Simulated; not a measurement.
# CuAu/LiH/CuAu: predicting the conductance of a thicker barrier

Set-up. Plane waves with PAW datasets, PBE. Interfaces are relaxed in a short slab (with D3(BJ) where the barrier is layered), set between ideal electrode layers that go on as semi-infinite leads, and the zero-bias conductance G at 300 K comes from T(E) on a typed mesh. The error is the largest of the program's estimates from energy step, mesh, the leads' potential steps and neutrality; its separate bound for narrow resonances between the energies solved isn't counted and can be far larger. The lower electrode is CuAu (L1_0 001), the upper CuAu (L1_0 001) and the barrier LiH (rock salt 001), on a net of side 2.857 Å; d is the distance between the electrodes' last planes.

What is known so far:

```
planes in the barrier  d (Å)  G (S/m²)  error (%)  lead step (meV)
                    2   6.74   1.77e14          6                6
                    3   8.73   7.82e13          4                6
                    4  10.72   3.43e13          3                6
                    5  12.70   1.52e13          2                6
```

**Question.** A further run has 6 planes, d = 14.69 Å. Fit G ∝ exp(−βd) to the rows shown and predict its conductance.

Working: Take y = ln G: 32.81, 31.99, 31.17 and 30.35. The means are d = 9.72 Å and y = 31.58; Σ(Δd Δy) = −8.14 and Σ(Δd)² = 19.74, so the slope is −0.412 Å⁻¹ (β = 0.412 Å⁻¹). At d = 14.69 Å, y = 31.58 − 0.412 × 4.97 = 29.53, or G = 6.69e12 S/m².

What the calculation gave: The run gave 6.80e12 S/m², with an error estimate of 2 % and a lead step of 6 meV. The prediction is 0.984 times that, a miss under 10 %.

Caveats: The interfaces are ideal, one cell wide, strained to a common net and relaxed from one registry with their symmetry kept. PBE's gaps are too small, so true decay constants are likely larger where the Fermi level lies deep in a gap. No spin-orbit coupling, phonons, disorder or image charges enter. The rows shown are chosen by tests on error estimates (under 100 to 120 %), lead steps (under 150 meV, though the program warns over 25), intact interfaces and, for fits, a steady trend in the rows shown; the data set holds 414 series of this kind, and not all pass.

Wall times in the study that this comes from, which may hold more runs than are used here (PBE, cutoff 420 eV), all on 4 threads of Arm Neoverse V1, shared host:

| run | formula | atoms | k-mesh | wall time |
| --- | --- | --- | --- | --- |
| cell relaxation | CuAu | 2 | 12×12×9 | 5.6 s |
| relaxation of atoms | LiCuHAu | 16 | 8×8×1 | 76 s |
| SCF and transmission | LiCu8HAu7 | 34 | 10×10×1 | 8.9 min |
| SCF and transmission | Li3Cu16H3Au14 | 36 | 10×10×1 | 15 min |
| SCF and transmission | Li2Cu8H2Au7 | 38 | 10×10×1 | 9.8 min |
| SCF and transmission | Li5Cu16H5Au14 | 40 | 10×10×1 | 17 min |
| SCF and transmission | Li3Cu8H3Au7 | 42 | 10×10×1 | 22 min |

[Logs are printed without paths, hosts, clocks, repeated set-up lines and the standing remarks that a program may print on its own settings, such as how far it seeks lower states.]
